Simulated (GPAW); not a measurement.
# Settings that the conductance of a Fe chain with a Cl atom on top of one atom needs, part 4 of 6

Wanted: a convergence study of zero-bias transport through a Fe chain with a Cl atom on top of one atom, with run times.

GPAW 26.7.0; GPAW LCAO, PAW setups; Landauer transmission from Green's functions with principal layers (ASE), zero bias.

So far. Step 10 (Periods in a principal layer): The conductance equals that of the base run to 0.2 %. Couplings past the next layer reach 0.012 eV, too large to drop without error; the matrix elements of the cell's first layer differ from the bulk lead's by up to 0.0094 eV. That layer keeps its own values in the calculation, and only beyond it is the lead taken as perfect. Step 11 (Varying the periods in a principal layer): The conductance equals that of the base run to 0.2 %.

**13. Varying the grid spacing**

The real-space grid carries density and potential; a coarse one breaks translation symmetry along the lead and scatters electrons that should pass.

This step: GPAW LCAO, PAW setups; Landauer transmission from Green's functions with principal layers (ASE), zero bias (GPAW 26.7.0).

File run.py:

```python
import json
import numpy as np
from ase import Atoms
from ase.transport.calculators import TransportCalculator
from gpaw import GPAW, FermiDirac
from gpaw.lcao.tools import get_lcao_hamiltonian
from scipy.linalg import eigh

# The junction with lead layers at both ends, along the third cell vector
device = Atoms(
    ['Fe', 'Fe', 'Fe', 'Fe', 'Fe', 'Fe', 'Cl', 'Fe', 'Fe', 'Fe', 'Fe', 'Fe'],
    positions=[
        [4.50000, 4.50000, 1.13000],
        [4.50000, 4.50000, 3.39000],
        [4.50000, 4.50000, 5.65000],
        [4.50000, 4.50000, 7.91000],
        [4.50000, 4.50000, 10.17000],
        [4.50000, 4.50000, 12.43000],
        [6.38030, 4.50000, 12.43000],
        [4.50000, 4.50000, 14.69000],
        [4.50000, 4.50000, 16.95000],
        [4.50000, 4.50000, 19.21000],
        [4.50000, 4.50000, 21.47000],
        [4.50000, 4.50000, 23.73000]],
    cell=[[9.0, 0.0, 0.0], [0.0, 9.0, 0.0], [0.0, 0.0, 24.86]],
    pbc=True,
    magmoms=[3.0, 3.0, 3.0, 3.0, 3.0, 3.0, 0.0, 3.0, 3.0, 3.0, 3.0, 3.0])

# One principal layer of the lead: the first 3 atoms of the device
lead = Atoms(
    ['Fe', 'Fe', 'Fe'],
    positions=[
        [4.50000, 4.50000, 1.13000],
        [4.50000, 4.50000, 3.39000],
        [4.50000, 4.50000, 5.65000]],
    cell=[[9.0, 0.0, 0.0], [0.0, 9.0, 0.0], [0.0, 0.0, 6.78]],
    pbc=True,
    magmoms=[3.0, 3.0, 3.0])

settings = dict(mode='lcao', basis='szp(dzp)', xc='LDA', h=0.3,
                occupations=FermiDirac(0.1), maxiter=250,
                mixer=dict(beta=0.05, nmaxold=8, weight=100.0),
                convergence=dict(density=0.0001))
energies = np.arange(-2, 2 + 1e-9, 0.05)
eta = 0.0001
n1, n2 = 1, 1
# k and -k transmit alike, so half of the mesh across the current serves
mesh = [(i, j) for i in range(n1) for j in range(n2) if (i, j) <= (-i % n1, -j % n2)]
weights = np.array([1 if (i, j) == (-i % n1, -j % n2) else 2 for i, j in mesh]) / (n1 * n2)

# [... helper functions left out ...]
fermi_lead = ground_state(lead, (1, 1, 17), 'lead.txt')
fermi_device = ground_state(device, (1, 1, 3), 'device.txt')
# [... loop over the mesh left out, but for ...]
        # Shift the lead onto the potential of the device's first layer
        shift = ((H[:, 0, 0] - H0[:, 0, 0]) / S0[0, 0]).real.mean()
# [...]
kT = 8.617333e-5 * 200
bias = [0.1, 0.2, 0.5, 1.0, 1.5, 2.0]
# [... integrals and printing left out ...]
```

Launch:

```bash
> OMP_NUM_THREADS=1 OPENBLAS_NUM_THREADS=2 python run.py
```

What it wrote:

```text
basis functions: device 108, principal layer 27
Fermi level: lead -0.5352 eV, device -0.5239 eV; lead shifted by 0.0044 eV
largest coupling past the next layer 3.93e-05 eV, largest misfit of the first layer 0.014 eV
  E-E_F (eV)   T up        T down      channels up  channels down
    -2.000    2.0506e+00  9.9662e-01    4.0000    1.0000
    -1.950    2.7331e+00  9.9685e-01    4.0000    1.0000
    -1.900    2.9274e+00  9.9710e-01    4.0000    1.0000
    -1.850    2.9158e+00  9.9738e-01    4.0000    1.0000
    -1.800    2.8851e+00  9.9767e-01    4.0000    1.0000
    -1.750    2.8670e+00  9.9797e-01    4.0000    1.0000
    -1.700    2.8343e+00  9.9826e-01    4.0000    1.0000
    -1.650    2.7962e+00  9.9855e-01    4.0000    1.0000
    -1.600    2.7535e+00  9.9881e-01    4.0000    1.0000
    -1.550    2.7074e+00  9.9902e-01    4.0000    1.0000
    -1.500    2.6586e+00  9.9915e-01    4.0000    1.0000
    -1.450    2.6050e+00  9.9917e-01    4.0000    1.0000
    -1.400    2.5409e+00  9.9905e-01    4.0000    1.0000
    -1.350    2.4576e+00  9.9873e-01    4.0000    1.0000
    -1.300    2.3403e+00  9.9818e-01    4.0000    1.0000
    -1.250    2.1895e+00  9.9745e-01    3.0000    1.0000
[...]
1.650    9.9519e-01  2.8557e+00    1.0000    3.0000
     1.700    9.9507e-01  2.8219e+00    1.0000    3.0000
     1.750    9.9497e-01  2.7775e+00    1.0000    3.0000
     1.800    9.9489e-01  2.7194e+00    1.0000    3.0000
     1.850    9.9482e-01  2.6433e+00    1.0000    3.0000
     1.900    9.9478e-01  2.5429e+00    1.0000    3.0000
     1.950    9.9475e-01  2.4080e+00    1.0000    3.0000
     2.000    9.9474e-01  2.2224e+00    1.0000    3.0000
conductance at 200 K: 1.9627 G0 a cell; thermopower 0.4697 uV/K
current from the zero-bias T(E) at 0.1 V: 15.188 uA
current from the zero-bias T(E) at 0.2 V: 30.326 uA
current from the zero-bias T(E) at 0.5 V: 77.033 uA
current from the zero-bias T(E) at 1.0 V: 160.16 uA
current from the zero-bias T(E) at 1.5 V: 237.32 uA
current from the zero-bias T(E) at 2.0 V: 306.28 uA
```

Run time: 25 s. Hardware: 2 threads of Intel Xeon Platinum 8559C (Emerald Rapids), shared host; peak memory 0.38 GiB.

This step gave:

```yaml
conductance: 1.963 G₀
largest_coupling_past_the_next_principal_layer: 3.93e-5 eV
largest_misfit_of_the_first_principal_layer: 0.01370 eV
shift_that_aligns_the_lead: 0.004434 eV
basis_functions_of_a_principal_layer: 27
transmission_at_the_fermi_level_spin_up: 0.7140
transmission_at_the_fermi_level_spin_down: 3.220
```

Each spin. The transmission, zone mean by energy, zero at the Fermi level:

```
energy (eV)  T, spin up  T, spin down
      -2.00        2.05         0.997
      -1.90        2.93         0.997
      -1.85        2.92         0.997
      -1.70        2.83         0.998
      -1.60        2.75         0.999
      -1.45        2.61         0.999
      -1.30        2.34         0.998
      -1.15        2.33         0.998
      -1.05        2.29          1.18
      -0.90       0.680          2.07
      -0.75       0.841          2.38
      -0.60       0.858          2.57
      -0.50       0.859          2.68
      -0.35       0.850          2.85
      -0.20       0.823          3.02
      -0.05       0.756          3.18
       0.00       0.714          3.22
       0.05       0.651          3.25
       0.20       0.179          4.09
       0.35       0.537          4.38
       0.50       0.941          4.39
       0.60       0.984          3.79
       0.75       0.998          2.98
       0.90       1.000          2.96
       1.05       0.999          2.96
       1.15       0.998          2.95
       1.30       0.997          2.94
       1.45       0.996          2.93
       1.60       0.995          2.88
       1.70       0.995          2.82
       1.85       0.995          2.64
       2.00       0.995          2.22
```

Crossings of the lead's bands, unfolded to its shortest repeat. Open channels, zone mean against energy, zero at the Fermi level:

```
energy (eV)  channels, spin up  channels, spin down
      -2.00                  4                    1
      -1.90                  4                    1
      -1.80                  4                    1
      -1.70                  4                    1
      -1.55                  4                    1
      -1.45                  4                    1
      -1.35                  4                    1
      -1.25                  3                    1
      -1.15                  3                    1
      -1.05                  3                    2
      -0.90                  1                    4
      -0.80                  1                    4
      -0.70                  1                    4
      -0.60                  1                    4
      -0.50                  1                    4
      -0.40                  1                    4
      -0.25                  1                    4
      -0.15                  1                    4
      -0.05                  1                    4
       0.00                  1                    4
       0.05                  1                    4
       0.15                  1                    6
       0.25                  1                    6
       0.40                  1                    6
       0.50                  1                    6
       0.60                  1                    6
       0.70                  1                    4
       0.80                  1                    4
       0.90                  1                    4
       1.05                  1                    3
       1.15                  1                    3
       1.25                  1                    3
       1.35                  1                    3
       1.45                  1                    3
       1.55                  1                    3
       1.70                  1                    3
       1.80                  1                    3
       1.90                  1                    3
       2.00                  1                    3
```

Not self-consistent under bias; the bias window is split evenly. Current through one cell, from the zero-bias transmission against bias:

```
bias (V)  current through one cell, from the zero-bias transmission (μA)
   0.100                                                            15.2
   0.200                                                            30.3
   0.500                                                            77.0
   1.000                                                             160
   1.500                                                             237
   2.000                                                             306
```

The conductance equals that of the base run to 0.2 %.

**14. Grid spacing: h = 0.26**

Edit run.py of step 13 so:

```diff
@@ -39,3 +39,3 @@
 
-settings = dict(mode='lcao', basis='szp(dzp)', xc='LDA', h=0.3,
+settings = dict(mode='lcao', basis='szp(dzp)', xc='LDA', h=0.26,
                 occupations=FermiDirac(0.1), maxiter=250,
```

What it wrote:

```text
basis functions: device 108, principal layer 27
Fermi level: lead -0.5377 eV, device -0.5285 eV; lead shifted by 0.0052 eV
largest coupling past the next layer 3.94e-05 eV, largest misfit of the first layer 0.014 eV
  E-E_F (eV)   T up        T down      channels up  channels down
    -2.000    1.9211e+00  9.9666e-01    4.0000    1.0000
    -1.950    2.8499e+00  9.9689e-01    4.0000    1.0000
    -1.900    2.9326e+00  9.9714e-01    4.0000    1.0000
    -1.850    2.9164e+00  9.9742e-01    4.0000    1.0000
    -1.800    2.9133e+00  9.9771e-01    4.0000    1.0000
    -1.750    2.8718e+00  9.9801e-01    4.0000    1.0000
    -1.700    2.8390e+00  9.9831e-01    4.0000    1.0000
    -1.650    2.8007e+00  9.9860e-01    4.0000    1.0000
    -1.600    2.7576e+00  9.9885e-01    4.0000    1.0000
    -1.550    2.7111e+00  9.9905e-01    4.0000    1.0000
    -1.500    2.6622e+00  9.9917e-01    4.0000    1.0000
    -1.450    2.6094e+00  9.9916e-01    4.0000    1.0000
    -1.400    2.5474e+00  9.9900e-01    4.0000    1.0000
    -1.350    2.4665e+00  9.9862e-01    4.0000    1.0000
    -1.300    2.3508e+00  9.9798e-01    4.0000    1.0000
    -1.250    2.1951e+00  9.9712e-01    3.0000    1.0000
[...]
1.650    9.9513e-01  2.8569e+00    1.0000    3.0000
     1.700    9.9501e-01  2.8231e+00    1.0000    3.0000
     1.750    9.9491e-01  2.7789e+00    1.0000    3.0000
     1.800    9.9483e-01  2.7213e+00    1.0000    3.0000
     1.850    9.9477e-01  2.6454e+00    1.0000    3.0000
     1.900    9.9473e-01  2.5440e+00    1.0000    3.0000
     1.950    9.9470e-01  2.4043e+00    1.0000    3.0000
     2.000    9.9469e-01  2.2058e+00    1.0000    3.0000
conductance at 200 K: 1.9606 G0 a cell; thermopower 0.4811 uV/K
current from the zero-bias T(E) at 0.1 V: 15.172 uA
current from the zero-bias T(E) at 0.2 V: 30.295 uA
current from the zero-bias T(E) at 0.5 V: 76.894 uA
current from the zero-bias T(E) at 1.0 V: 160.35 uA
current from the zero-bias T(E) at 1.5 V: 237.69 uA
current from the zero-bias T(E) at 2.0 V: 306.78 uA
```

Run time: 39 s. Hardware: 2 threads; peak memory 0.6 GiB.

This step gave:

- conductance: 1.961 G₀
- largest coupling past the next principal layer: 3.94e-5 eV
- largest misfit of the first principal layer: 0.01446 eV
- shift that aligns the lead: 0.005180 eV
- transmission at the Fermi level, spin up: 0.7084
- transmission at the Fermi level, spin down: 3.222

Each spin. Transmission, zone mean against energy, zero at the Fermi level:

```
energy (eV)  T, spin up  T, spin down
      -2.00        1.92         0.997
      -1.90        2.93         0.997
      -1.80        2.91         0.998
      -1.70        2.84         0.998
      -1.55        2.71         0.999
      -1.45        2.61         0.999
      -1.35        2.47         0.999
      -1.25        2.20         0.997
      -1.15        2.33         0.997
      -1.05        2.28          1.17
      -0.90       0.712          2.10
      -0.80       0.827          2.31
      -0.70       0.850          2.45
      -0.60       0.858          2.57
      -0.50       0.858          2.68
      -0.40       0.854          2.79
      -0.25       0.833          2.96
      -0.15       0.805          3.08
      -0.05       0.752          3.18
       0.00       0.708          3.22
       0.05       0.643          3.25
       0.15       0.381          3.87
       0.25      2.1e-5          4.19
       0.40       0.789          4.39
       0.50       0.946          4.40
       0.60       0.985          3.79
       0.70       0.996          3.00
       0.80       0.999          2.97
       0.90       0.999          2.96
       1.05       0.999          2.96
       1.15       0.998          2.94
       1.25       0.997          2.95
       1.35       0.996          2.94
       1.45       0.996          2.93
       1.55       0.995          2.90
       1.70       0.995          2.82
       1.80       0.995          2.72
       1.90       0.995          2.54
       2.00       0.995          2.21
```

Crossings of the lead's bands, unfolded to its shortest repeat. Table of open channels, zone mean by energy, zero at the Fermi level:

```
energy (eV)  channels, spin up  channels, spin down
     -2.000                  4                    1
     -1.800                  4                    1
     -1.600                  4                    1
     -1.400                  4                    1
     -1.200                  3                    1
     -1.000                  3                    2
     -0.800                  1                    4
     -0.600                  1                    4
     -0.400                  1                    4
     -0.200                  1                    4
      0.000                  1                    4
      0.200                  1                    6
      0.400                  1                    6
      0.600                  1                    6
      0.800                  1                    4
      1.000                  1                    3
      1.200                  1                    3
      1.400                  1                    3
      1.600                  1                    3
      1.800                  1                    3
      2.000                  1                    3
```

Not self-consistent under bias; the bias window is split evenly. Current through one cell, from the zero-bias transmission against bias:

```
bias (V)  current through one cell, from the zero-bias transmission (μA)
   0.100                                                            15.2
   0.200                                                            30.3
   0.500                                                            76.9
   1.000                                                             160
   1.500                                                             238
   2.000                                                             307
```

The conductance equals that of the base run to 0.2 %.

**15. Varying the grid spacing**

Edit run.py of step 14 so:

```diff
@@ -39,3 +39,3 @@
 
-settings = dict(mode='lcao', basis='szp(dzp)', xc='LDA', h=0.26,
+settings = dict(mode='lcao', basis='szp(dzp)', xc='LDA', h=0.22,
                 occupations=FermiDirac(0.1), maxiter=250,
```

What it wrote:

```text
basis functions: device 108, principal layer 27
Fermi level: lead -0.5380 eV, device -0.5293 eV; lead shifted by 0.0052 eV
largest coupling past the next layer 3.94e-05 eV, largest misfit of the first layer 0.015 eV
  E-E_F (eV)   T up        T down      channels up  channels down
    -2.000    1.9216e+00  9.9668e-01    4.0000    1.0000
    -1.950    2.8484e+00  9.9691e-01    4.0000    1.0000
    -1.900    2.9326e+00  9.9716e-01    4.0000    1.0000
[...]
1.950    9.9468e-01  2.4078e+00    1.0000    3.0000
     2.000    9.9467e-01  2.2084e+00    1.0000    3.0000
conductance at 200 K: 1.9614 G0 a cell; thermopower 0.47 uV/K
current from the zero-bias T(E) at 0.1 V: 15.178 uA
current from the zero-bias T(E) at 0.2 V: 30.308 uA
current from the zero-bias T(E) at 0.5 V: 76.912 uA
current from the zero-bias T(E) at 1.0 V: 160.29 uA
current from the zero-bias T(E) at 1.5 V: 237.67 uA
current from the zero-bias T(E) at 2.0 V: 306.78 uA
```

Run time: 52 s. Hardware: 2 threads; peak memory 0.8 GiB.

Each spin. The transmission, zone mean by energy, zero at the Fermi level:

```
energy (eV)  T, spin up  T, spin down
     -2.000        1.92         0.997
     -1.900        2.93         0.997
     -1.800        2.90         0.998
     -1.600        2.76         0.999
     -1.400        2.55         0.999
     -1.200        2.30         0.996
     -1.000        2.16          1.15
     -0.800       0.828          2.31
     -0.600       0.859          2.57
     -0.400       0.855          2.79
     -0.200       0.822          3.02
      0.000       0.710          3.22
      0.200       0.156          4.09
      0.400       0.786          4.38
      0.450       0.893          4.43
      0.600       0.985          3.79
      0.800       0.999          2.97
      1.000       0.999          2.97
      1.200       0.997          2.95
      1.400       0.996          2.94
      1.600       0.995          2.88
      1.800       0.995          2.72
      2.000       0.995          2.21
```

The conductance equals that of the base run to 0.2 %.

**16. Varying the grid spacing**

Edit run.py of step 15 so:

```diff
@@ -39,3 +39,3 @@
 
-settings = dict(mode='lcao', basis='szp(dzp)', xc='LDA', h=0.22,
+settings = dict(mode='lcao', basis='szp(dzp)', xc='LDA', h=0.16,
                 occupations=FermiDirac(0.1), maxiter=250,
```

What it wrote:

```text
basis functions: device 108, principal layer 27
Fermi level: lead -0.5381 eV, device -0.5295 eV; lead shifted by 0.0050 eV
largest coupling past the next layer 3.94e-05 eV, largest misfit of the first layer 0.015 eV
  E-E_F (eV)   T up        T down      channels up  channels down
    -2.000    1.9176e+00  9.9669e-01    4.0000    1.0000
    -1.950    2.8619e+00  9.9692e-01    4.0000    1.0000
    -1.900    2.9330e+00  9.9717e-01    4.0000    1.0000
[...]
1.950    9.9473e-01  2.4083e+00    1.0000    3.0000
     2.000    9.9472e-01  2.2085e+00    1.0000    3.0000
conductance at 200 K: 1.9612 G0 a cell; thermopower 0.4839 uV/K
current from the zero-bias T(E) at 0.1 V: 15.177 uA
current from the zero-bias T(E) at 0.2 V: 30.304 uA
current from the zero-bias T(E) at 0.5 V: 76.881 uA
current from the zero-bias T(E) at 1.0 V: 160.28 uA
current from the zero-bias T(E) at 1.5 V: 237.69 uA
current from the zero-bias T(E) at 2.0 V: 306.82 uA
```

It took 2.2 min on 2 threads; peak memory 1.9 GiB.

The conductance equals that of the base run to 0.2 %.

(Continued in part 5 of 6.)

[Logs are printed without paths, hosts, clocks, repeated set-up lines and the standing remarks that a program may print on its own settings, such as how far it seeks lower states.]

[Hosts, paths, dates, database ids (printed as entryN), source tags and the programs' standing remarks are cut or masked in the printed files.]
